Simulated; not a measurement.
**(YN)3(CdO)1 [001] superlattice, started as rocksalt type: phonon inputs changed**

Wanted: the effect of changed and faulty phonon settings on (YN)3(CdO)1 [001] superlattice, started as rocksalt type.

Main program and level: unnamed code; DFT LDA, scalar-relativistic, plane waves, PAW.

The structure was built from a prototype and need not be the compound's stable phase.

**1. The starting structure**

It takes space group P4/mmm (No. 123, tetragonal). The conventional cell has a = 3.421 Å, b = 3.421 Å, c = 9.310 Å, α = 90.00°, β = 90.00°, γ = 90.00°. Nearest to Cd lie 2 N at 2.30 Å and 4 O at 2.42 Å. N has 1 Cd at 2.30 Å and 5 Y at 2.35 to 2.42 Å nearest. Nearest to N lie 6 Y at 2.42 Å. O has 2 Y at 2.24 Å and 4 Cd at 2.42 Å nearest. Nearest to Y lie 1 O at 2.24 Å and 5 N at 2.42 Å. Nearest to Y lie 6 N at 2.35 to 2.42 Å. Farther neighbours and most contacts between anions are not listed.

Structure file:

```xyz
8
Lattice="2.4187 2.4187 0.0000 -2.4187 2.4187 0.0000 0.0000 0.0000 9.3104" Properties=species:S:1:pos:R:3 pbc="T T T"
Cd    0.0000    2.4187    6.9828
N     0.0000    2.4187   -0.0236
N     0.0000    0.0000    2.3276
N     0.0000    2.4187    4.6788
O     0.0000    0.0000    6.9828
Y     0.0000    0.0000   -0.0897
Y     0.0000    2.4187    2.3276
Y     0.0000    0.0000    4.7449
```

**2. Modes at Γ**

The cell comes from relaxations at this level that are not shown. The zone centre is the only wavevector solved here; it holds the modes that light can see, as far as symmetry allows. The response to a homogeneous field gives the Born charges and the dielectric tensor.

input.yaml

```yaml
crystal:
  lattice:
    - [2.4186842855, 2.4186842855, 0.0]
    - [-2.4186842855, 2.4186842855, 0.0]
    - [0.0, 0.0, 9.3104306461]
  atoms:
    - { symbol: Cd, position: [0.5, 0.5, 0.75] }
    - { symbol: "N", position: [0.5, 0.5, -0.0025317798] }
    - { symbol: "N", position: [0.0, 0.0, 0.25] }
    - { symbol: "N", position: [0.5, 0.5, 0.5025317798] }
    - { symbol: O, position: [0.0, 0.0, 0.75] }
    - { symbol: "Y", position: [0.0, 0.0, -0.0096352646] }
    - { symbol: "Y", position: [0.5, 0.5, 0.25] }
    - { symbol: "Y", position: [0.0, 0.0, 0.5096352646] }
kpoints:
  mp_grid: { grid: [12, 12, 4] }
hamiltonian:
  xc: lda
scf:
  occupations: { method: fixed }
output:
  eigenvalues: true
phonons:
  method: dfpt
  dielectric: true
  rigid_motions: translations
```

The run is started by

```sh
$ dft run input.yaml --threads 8 --pin off --max-ram 14336MiB --backend cpu --events-out ev --progress --plain --runs-dir out
```

Numbers of over 12 decimals in the logs are rounded to 6 here.

What it wrote:

```text
Engine: dft, x86_64-unknown-linux-gnu
Pseudopotentials: kind: paw
Pseudopotential: Cd, paw, valence charge 20, recommended cutoff 420 eV (normal), Cd.paw
Pseudopotential: N, paw, valence charge 5, recommended cutoff 420 eV (normal), N.paw
Pseudopotential: O, paw, valence charge 6, recommended cutoff 420 eV (normal), O.paw
Pseudopotential: Y, paw, valence charge 11, recommended cutoff 420 eV (normal), Y.paw
Functional definition: SPW92
  exchange = slater_x
  correlation = pw_c
Crystal: 8 atoms, lattice volume = 108.933 Å³
Basis set: ecut = 420 eV, 2147 PW (Γ), exchange–correlation on 48×48×128 points (8 copies of the dense FFT grid, shifted against one another)
Bands: 45, of which v1, the nominal top of the filled ones, is band 37 counted from 1 (36 counted from 0)
Symmetry: 16 space group operations
k-points: 164 of 576 (irreducible under 2 space group operations, time reversal used)
Non-local potential: Cd, projectors of the file, l = 0: 3, l = 1: 2, l = 2: 2, l = 3: 1
Non-local potential: N, projectors of the file, l = 0: 2, l = 1: 2, l = 2: 1
Non-local potential: O, projectors of the file, l = 0: 2, l = 1: 2, l = 2: 1
Non-local potential: Y, projectors of the file, l = 0: 3, l = 1: 2, l = 2: 2, l = 3: 1
PAW form: soft (Blöchl's): semilocal exchange-correlation on the pseudo side does not see the compensation charge
PAW frozen core: Cd, regenerated for the run's functional, and the local potential with it (the file was generated under x = pbe(κ = 0.804, μ = 0.219515), c = pbe(β = 0.066725))
PAW frozen core: N, regenerated for the run's functional, and the local potential with it (the file was generated under x = pbe(κ = 0.804, μ = 0.219515), c = pbe(β = 0.066725))
PAW frozen core: O, regenerated for the run's functional, and the local potential with it (the file was generated under x = pbe(κ = 0.804, μ = 0.219515), c = pbe(β = 0.066725))
PAW frozen core: Y, regenerated for the run's functional, and the local potential with it (the file was generated under x = pbe(κ = 0.804, μ = 0.219515), c = pbe(β = 0.066725))
PAW one-centre angular grid: Cd, 590 points (default); XC on 64 Gauss nodes
PAW one-centre angular grid: N, 110 points (default); XC on 64 Gauss nodes
PAW one-centre angular grid: O, 110 points (default); XC on 64 Gauss nodes
PAW one-centre angular grid: Y, 590 points (default); XC on 64 Gauss nodes
Initial density: superposition of atomic densities (neutral atoms: chi_scale 0, normalization atom), corrected by the library's trained network
Initial wavefunctions: pseudopotential atomic-orbital guess
Functional: x = slater, c = lda
SCF iter   1: F=—  HF=-21042.957857 eV  |F-HF|=—  |Δ(HF+E_count)|=         —  Δρ=1.30e-2  dr2=1.97e-1  ethr=1.77e-3  ⟨swp⟩=4.5  Hψ=23086  notcnv=0  defer=933
preconditioner: auto → Resta (q_TF=auto, 2.558 Å⁻¹)  ε∞=4.6  [insulator: Δε(μ)=0.208 eV  Ē_g=14.544 eV  n_scr=26 (ndim 8)  ℏωp=27.6 eV  f_vac=0.000  ε∞_Penn≈4.6]
SCF iter   2: F=—  HF=-21042.915246 eV  |F-HF|=—  |Δ(HF+E_count)|=   4.26e-2  Δρ=4.77e-3  dr2=1.18e-2  ethr=2.66e-4  ⟨swp⟩=2.0  Hψ=11401  notcnv=0  defer=974
SCF iter   3: F=—  HF=-21042.912403 eV  |F-HF|=—  |Δ(HF+E_count)|=   2.84e-3  Δρ=2.17e-3  dr2=3.04e-3  ethr=1.59e-5  ⟨swp⟩=2.0  Hψ=10564  notcnv=0  defer=979
SCF iter   4: F=—  HF=-21042.911758 eV  |F-HF|=—  |Δ(HF+E_count)|=   6.45e-4  Δρ=1.12e-3  dr2=8.85e-4  ethr=4.11e-6  ⟨swp⟩=2.0  Hψ=8947  notcnv=0  defer=979
SCF iter   5: F=—  HF=-21042.911522 eV  |F-HF|=—  |Δ(HF+E_count)|=   2.36e-4  Δρ=2.18e-4  dr2=4.89e-5  ethr=1.20e-6  ⟨swp⟩=2.0  Hψ=10372  notcnv=0  defer=724
SCF iter   6: F=—  HF=-21042.911514 eV  |F-HF|=—  |Δ(HF+E_count)|=   8.30e-6  Δρ=7.38e-5  dr2=4.57e-6  ethr=6.61e-8  ⟨swp⟩=2.0  Hψ=9480  notcnv=0  defer=441
SCF iter   7: F=—  HF=-21042.911518 eV  |F-HF|=—  |Δ(HF+E_count)|=   4.37e-6  Δρ=3.07e-5  dr2=1.11e-6  ethr=6.17e-9  ⟨swp⟩=2.0  Hψ=10276  notcnv=0  defer=427
SCF iter   8: F=—  HF=-21042.911518 eV  |F-HF|=—  |Δ(HF+E_count)|=   1.57e-7  Δρ=8.15e-6  dr2=5.86e-8  ethr=1.49e-9  ⟨swp⟩=2.0  Hψ=10182  notcnv=0  defer=427
SCF iter   9: F=—  HF=-21042.911518 eV  |F-HF|=—  |Δ(HF+E_count)|=   1.94e-9  Δρ=2.28e-6  dr2=3.52e-9  ethr=7.92e-11  ⟨swp⟩=2.0  Hψ=9880  notcnv=0  defer=427
SCF iter  10: F=-21042.911518 eV  HF=-21042.911518 eV  |F-HF|=1.09e-11  |Δ(HF+E_count)|=  9.93e-10  Δρ=3.05e-7  dr2=7.78e-11  ethr=1.00e-12  ⟨swp⟩=12.8  Hψ=44808  notcnv=0
SCF 1 converged in 10 iterations: F = -21042.911518 eV  dr2 = 7.78e-11
  greatest PAW one-centre occupation: 1.000 electrons in one spin orbital (limit 2), on the Cd atom at site 0 (counted from 0), in its partial waves of l = 0
DFPT response loops at Γ: preconditioner auto → Resta (q_TF=auto, 2.558 Å⁻¹)  ε∞=12.4 (no band partly filled); β = 1.00, the filter's whole step (`scf.mixing.beta` (0.50) is not read by the response loops at its default; to damp them type it under 1.00, their step now; it binds the ground state too); Broyden in place of MSR1
── the response to a field inside a basis, on 18×18×8 k-points: an SCF that follows is theirs, and a resumed run solves both again ──
Bands: 38, of which v1, the nominal top of the filled ones, is band 37 counted from 1 (36 counted from 0)
k-points: 180
Initial density: handed on by an earlier stage of this run
Initial wavefunctions: pseudopotential atomic-orbital guess (no wavefunctions were taken with the density)
Eigensolver: Dense (180 Hₖ)
SCF iter   1: F=—  HF=-21042.823086 eV  |F-HF|=—  |Δ(HF+E_count)|=         —  Δρ=3.61e-4  dr2=4.16e-5  ethr=1.00e-1
preconditioner: auto → Resta (q_TF=auto, 2.558 Å⁻¹)  ε∞=5.8  [insulator: Δε(μ)=0.489 eV  Ē_g=12.637 eV  n_scr=26 (ndim 8)  ℏωp=27.6 eV  f_vac=0.000  ε∞_Penn≈5.8]
SCF iter   2: F=—  HF=-21042.823083 eV  |F-HF|=—  |Δ(HF+E_count)|=   3.02e-6  Δρ=1.71e-4  dr2=1.36e-5  ethr=5.62e-8
SCF iter   3: F=—  HF=-21042.823083 eV  |F-HF|=—  |Δ(HF+E_count)|=   2.00e-7  Δρ=8.01e-5  dr2=2.45e-6  ethr=1.84e-8
SCF iter   4: F=—  HF=-21042.823083 eV  |F-HF|=—  |Δ(HF+E_count)|=   2.21e-8  Δρ=1.83e-5  dr2=3.39e-7  ethr=3.31e-9
SCF iter   5: F=-21042.823083 eV  HF=-21042.823083 eV  |F-HF|=1.35e-8  |Δ(HF+E_count)|=   5.86e-8  Δρ=6.06e-6  dr2=3.10e-8  ethr=4.58e-10
SCF 1 converged in 5 iterations: F = -21042.823083 eV  dr2 = 3.10e-8
DFPT response loops at Γ: preconditioner auto → Resta (q_TF=auto, 2.558 Å⁻¹)  ε∞=11.1 (no band partly filled); β = 1.00, the filter's whole step (`scf.mixing.beta` (0.50) is not read by the response loops at its default; to damp them type it under 1.00, their step now; it binds the ground state too); Broyden in place of MSR1
WARN: field response: inside a basis, on 18×18×8 points, no mesh in reach settles it: take ε∞, Z* and everything formed from them with what they may err, as stated (eps_inf_uncertainty, zstar_uncertainty_e), and compare with field_mesh: kpoints on a denser kpoints.mp_grid
WARN: field response: ε∞ stands inside a basis, on 18×18×8 points; the force constants stand on the 12×12×4 k-mesh, whose period is 10.72 times the interband length at k = (0.0000, 0.0000, -0.5000), direct gap 0.389 eV, under 14: take them and everything formed from them as unconverged, and compare with a denser kpoints.mp_grid
SCF converged after 10 iterations
Free energy (F): -21042.911518 eV
Harris-Foulkes:  -21042.911518 eV  (|F-HF|=1.09e-11)
Internal energy: -21042.911518 eV  (E = F + TS)
E sigma→0 (E₀):  -21042.911518 eV
Fermi energy:    12.702202 eV
--- Per-component energies (eV) ---
  E_band       = -491.094697
  E_kinetic    = 1996.287808
  E_local      = -5957.416612  (includes V_loc(G=0)·N_el)
  E_nonlocal   = 393.067599
  E_hartree    = 2516.967259
  E_xc         = -949.664880
  E_vxc        = -1148.820124  (∫ρ·V_xc dr)
  E_paw        = -12621.547133  (= ΣΔE_a)
  E_vpaw       = -808.150542  (= ΣTr[D̂ρ^β])
  E_aug_tail   = 0.002724  (compensation charges beyond the density's cutoff)
  E_ewald      = -6422.700664
  E_core_change = 2.092380  (= ΣΔE_core)
  E_smearing   = -0.000000  (= −TS)
  E_closure    = -0.000000  (closes the sum)
  Σ components = -21042.911518   (vs F -21042.911518, Δ=0.00e0)
--- Band table (eV; the first three rows and the last of 164) ---
  k-point 0: bands = [... 33 lower, 12.2611, 12.2611, 12.6737, 12.6737, 13.1060, 13.8669, 14.2866, 15.2038, ... 4 higher]
  k-point 1: bands = [... 33 lower, 12.3148, 12.3148, 12.6878, 12.6878, 13.0985, 13.8795, 14.8603, 15.2009, ... 4 higher]
  k-point 2: bands = [... 33 lower, 12.3317, 12.3317, 12.7022, 12.7022, 13.0912, 13.8919, 15.1981, 15.3753, ... 4 higher]
  k-point 163: bands = [... 33 lower, 11.2491, 11.4942, 12.2125, 12.2125, 14.4389, 14.4389, 16.1517, 16.1517, ... 4 higher]
--- Phonons (Γ-DFPT): 12 representative perturbations + reference, on 164 of 576 k-points (Σ response iterations 43) ---
  k mesh reduced under 2 symmetry operations, with k and −k counted as one. Each operation leaves every solved perturbation unchanged. A smaller set is not considered because the run solves the response to a homogeneous field
  ASR residual: 2.357e-4 → 0.000e0 eV/Å²; symmetrization residual: 8.690e-6 eV/Å²
  ASR residual per site (eV/Å²): 4.90e-5 1.14e-4 3.33e-5 1.14e-4 2.36e-4 4.41e-5 7.86e-5 4.41e-5
  Γ frequencies (cm⁻¹): 0.00 0.00 0.00 92.94 92.94 111.13 111.13 151.09 151.09 170.28 185.42 185.42 212.34 222.80 260.46 260.46 280.56 280.56 301.68 301.68 330.83 484.11 556.08 573.92
  ε∞ (high-frequency dielectric tensor):
        9.430027    -0.000000     0.000000
       -0.000000     9.430027     0.000000
        0.000000     0.000000     8.020559
  ε⁰ (static dielectric tensor: ions relaxed, cell fixed):
       62.466949    -0.000000     0.000000
       -0.000000    62.466949     0.000000
        0.000000     0.000000    26.872796
  ε⁰ − ε∞ (ionic part):
       53.036922    -0.000000     0.000000
       -0.000000    53.036922     0.000000
        0.000000     0.000000    18.852237
  softest optical mode at Γ: 92.94 cm⁻¹; the repairs (sum rule, projections) moved no ω² at Γ by more than (2.84 cm⁻¹)²
  Born effective charges Z* (e; rows j = field, columns β = displacement):
    site 0:
         2.23421   -0.00000    0.00000
         0.00000    2.23421   -0.00000
         0.00000    0.00000    2.78117
    site 1:
        -3.96419   -0.00000    0.00000
         0.00000   -3.96419    0.00000
         0.00000    0.00000   -3.42030
    site 2:
        -4.33913    0.00000    0.00000
        -0.00000   -4.33913   -0.00000
         0.00000    0.00000   -3.53110
    site 3:
        -3.96419   -0.00000   -0.00000
        -0.00000   -3.96419   -0.00000
         0.00000    0.00000   -3.42030
    site 4:
        -2.76257    0.00000    0.00000
        -0.00000   -2.76257   -0.00000
         0.00000    0.00000   -4.32893
    site 5:
         4.23261    0.00000    0.00000
         0.00000    4.23261   -0.00000
         0.00000    0.00000    4.15192
    site 6:
         4.33065    0.00000    0.00000
         0.00000    4.33065   -0.00000
         0.00000    0.00000    3.61561
    site 7:
         4.23261    0.00000    0.00000
         0.00000    4.23261   -0.00000
         0.00000    0.00000    4.15192
  Z* charge neutrality: 1.730e-2 e pre-enforcement
  solved inside a basis spanned on kpoints, on 18×18×8 k-points transformed towards the longest dipole, which do not settle them: ε∞ is read to err by 6.7e-2, Z* by 6.2e-2 e (field_mesh: kpoints solves on kpoints); Z* is corrected for what the basis lacks
  optical modes at Γ without the LO–TO term, one row a degenerate level:
      ω (cm⁻¹)  modes    IR ((D/Å)²/amu)
         92.94      2             1.9085
        111.13      2             0.0000
        151.09      2             0.0755
        170.28      1             0.8435
        185.42      2           146.7269
        212.34      1             0.0000
        222.80      1             3.1031
        260.46      2            43.8753
        280.56      2             0.0000
        301.68      2            25.3599
        330.83      1            94.8616
        484.11      1             0.6815
        556.08      1             0.0000
        573.92      1             0.5332
  optical modes at Γ + LO–TO along q̂ = [1.0000, 0.0000, 0.0000]:
      ω (cm⁻¹)  modes    IR ((D/Å)²/amu)
         92.94      1             0.9543
         94.25      1             0.0145
        111.13      2             0.0000
        151.09      1             0.0377
        151.10      1             0.0002
        170.28      1             0.8435
        185.42      1            73.3634
        212.34      1             0.0000
        222.80      1             3.1031
        241.00      1             0.6216
        260.46      1            21.9376
        280.56      2             0.0000
        292.09      1             0.4720
        301.68      1            12.6799
        330.83      1            94.8616
        484.11      1             0.6815
        525.20      1           107.8647
        556.08      1             0.0000
        573.92      1             0.5332
  optical modes at Γ + LO–TO along q̂ = [0.0000, 1.0000, 0.0000]:
      ω (cm⁻¹)  modes    IR ((D/Å)²/amu)
         92.94      1             0.9543
         94.25      1             0.0145
        111.13      2             0.0000
        151.09      1             0.0377
        151.10      1             0.0002
        170.28      1             0.8435
        185.42      1            73.3634
        212.34      1             0.0000
        222.80      1             3.1031
        241.00      1             0.6216
        260.46      1            21.9376
        280.56      2             0.0000
        292.09      1             0.4720
        301.68      1            12.6799
        330.83      1            94.8616
        484.11      1             0.6815
        525.20      1           107.8647
        556.08      1             0.0000
        573.92      1             0.5332
  optical modes at Γ + LO–TO along q̂ = [0.0000, 0.0000, 1.0000]:
      ω (cm⁻¹)  modes    IR ((D/Å)²/amu)
         92.94      2             1.9085
        111.13      2             0.0000
        151.09      2             0.0755
        171.69      1             0.0457
        185.42      2           146.7269
        212.34      1             0.0000
        226.25      1             0.1266
        260.46      2            43.8753
        280.56      2             0.0000
        301.68      2            25.3599
        482.23      1             0.7823
        556.08      1             0.0000
        566.33      1            17.8918
        601.72      1            81.1765
```

The job ended after 3.7 min (8 threads of AMD EPYC 7R43, shared host; peak memory 3.4 GiB; 26 min of CPU time).

Numbers from this step:

```yaml
gap_on_the_k_mesh: 0.3890 eV
volume_per_atom: 13.62 Å³
sum_rule_residual_before_enforcement: 2.36e-4 eV/Å²
miss_of_the_charge_sum_rule: 0.01730 e
estimated_error_of_the_dielectric_tensor: 0.06650
estimated_error_of_the_born_charges: 0.06171 e
point_group: 4/mmm
highest_optical_mode_at_the_zone_centre_no_lo_to_term: 573.9 cm⁻¹
lowest_optical_zone_centre_mode: 92.94 cm⁻¹
mean_high_frequency_dielectric_constant: 8.960
largest_born_charge_third_of_the_trace: 4.206 e
mean_static_dielectric_constant: 50.60
top_of_the_zone_centre_spectrum_with_the_field: 601.7 cm⁻¹
```

Without the LO-TO term. Patterns of degenerate modes are one choice out of their space. The modes at Γ (shares of kinetic energy by element, %):

| mode | frequency (cm⁻¹) | symmetry | Cd % | N % | O % | Y % |
| --- | --- | --- | --- | --- | --- | --- |
| 1 | 0.0 | acoustic | 26 | 10 | 4 | 61 |
| 2 | 0.0 | acoustic | 26 | 10 | 4 | 61 |
| 3 | 0.0 | acoustic | 26 | 10 | 4 | 61 |
| 4 | 92.9 | Eu | 67 | 1 | 2 | 31 |
| 5 | 92.9 | Eu | 67 | 1 | 2 | 31 |
| 6 | 111.1 | Eg | 0 | 2 | 0 | 98 |
| 7 | 111.1 | Eg | 0 | 2 | 0 | 98 |
| 8 | 151.1 | Eu | 2 | 1 | 0 | 98 |
| 9 | 151.1 | Eu | 2 | 1 | 0 | 98 |
| 10 | 170.3 | A2u | 72 | 4 | 0 | 24 |
| 11 | 185.4 | Eu | 6 | 31 | 57 | 6 |
| 12 | 185.4 | Eu | 6 | 31 | 57 | 6 |
| 13 | 212.3 | A1g | 0 | 6 | 0 | 94 |
| 14 | 222.8 | A2u | 1 | 6 | 0 | 92 |
| 15 | 260.5 | Eu | 0 | 88 | 9 | 3 |
| 16 | 260.5 | Eu | 0 | 88 | 9 | 3 |
| 17 | 280.6 | Eg | 0 | 98 | 0 | 2 |
| 18 | 280.6 | Eg | 0 | 98 | 0 | 2 |
| 19 | 301.7 | Eu | 0 | 70 | 29 | 1 |
| 20 | 301.7 | Eu | 0 | 70 | 29 | 1 |
| 21 | 330.8 | A2u | 0 | 57 | 25 | 18 |
| 22 | 484.1 | A2u | 1 | 92 | 7 | 1 |
| 23 | 556.1 | A1g | 0 | 94 | 0 | 6 |
| 24 | 573.9 | A2u | 0 | 32 | 64 | 4 |

Displacements in mode 5 (92.9 cm⁻¹), the largest set to 1:
```
Cd1  1.00 -0.06  0.00
N2  -0.09  0.01  0.00
N3  -0.23  0.01  0.00
N4  -0.09  0.01  0.00
O5   0.40 -0.03  0.00
Y6  -0.34  0.02  0.00
Y7  -0.59  0.04  0.00
Y8  -0.34  0.02  0.00
```

Displacements in mode 12 (185.4 cm⁻¹), the largest set to 1:
```
Cd1 -0.12  0.00  0.00
N2   0.51  0.00  0.00
N3   0.30  0.00  0.00
N4   0.51  0.00  0.00
O5   1.00 -0.01  0.00
Y6  -0.08  0.00  0.00
Y7  -0.08  0.00  0.00
Y8  -0.08  0.00  0.00
```

Before it was imposed, the acoustic sum rule was missed by 2.4e-4 eV/Å² and the charge sum rule by 0.017 e. Small misses are needed for a sound result but don't prove that mesh and cutoff are converged. The lowest optical mode is real, 92.9 cm⁻¹.

The log warns of the k mesh: “the force constants stand on the 12×12×4 k-mesh, whose period is 10.72 times the interband length at k = (0.0000, 0.0000, -0.5000), direct gap 0.389 eV, under 14: take them and everything formed from them as unconverged”.

[end of part 1 of 2]

[Logs are printed without paths, hosts, clocks, repeated set-up lines and the standing remarks that a program may print on its own settings, such as how far it seeks lower states.]

[Hosts, paths, dates, database ids (printed as entryN), source tags and the programs' standing remarks are cut or masked in the printed files.]
